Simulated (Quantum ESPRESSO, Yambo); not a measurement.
An input for Quantum ESPRESSO 7.5 (Ti2CO2 (MXene monolayer)):

```
&control
  calculation = 'scf'
  prefix = 'x'
  outdir = 'o'
  pseudo_dir = 'pseudo'
/
&system
  ibrav = 0
  nat = 5
  ntyp = 3
  ecutwfc = 76.0
  nbnd = 26
  force_symmorphic = .true.
/
&electrons
  conv_thr = 1e-10
  electron_maxstep = 80
  mixing_beta = 0.5
/
ATOMIC_SPECIES
  C 12.011 C.upf
  Ti 47.867 Ti.upf
  O 15.999 O.upf
CELL_PARAMETERS angstrom
  3.0594231585 -0.0000000000 0.0000000000
  -1.5297115792 2.6495381762 0.0000000000
  0.0000000000 0.0000000000 18.0000000000
ATOMIC_POSITIONS crystal
  C 0.0000000000 0.0000000000 0.5000000000
  Ti 0.3333333333 0.6666666667 0.5724117857
  Ti 0.6666666667 0.3333333333 0.4275882143
  O 0.6666666667 0.3333333333 0.6218260978
  O 0.3333333333 0.6666666667 0.3781739022
K_POINTS automatic
  12 12 1 0 0 0
```

```sh
OMP_NUM_THREADS=1 mpirun -n 4 pw.x -nk 4 -in pw.in > pw.out
```

**Question.** How long will it take on 4 MPI ranks of Arm Neoverse V1, shared host, and how much memory?

It took 48 s; on shared hardware allow 24 s to 96 s. Peak host memory was 0.55 GiB.

[Paths, hosts, dates, memory and timing lines, banners, echoed tables and standing remarks are left out of the program output.]

[Logs are printed without paths, hosts, clocks, repeated set-up lines and the standing remarks that a program may print on its own settings, such as how far it seeks lower states.]

[Runs of the session that timed out or met a known fault of the program may be left out.]

[Hosts, paths, dates, database ids (printed as entryN), source tags and the programs' standing remarks are cut or masked in the printed files.]
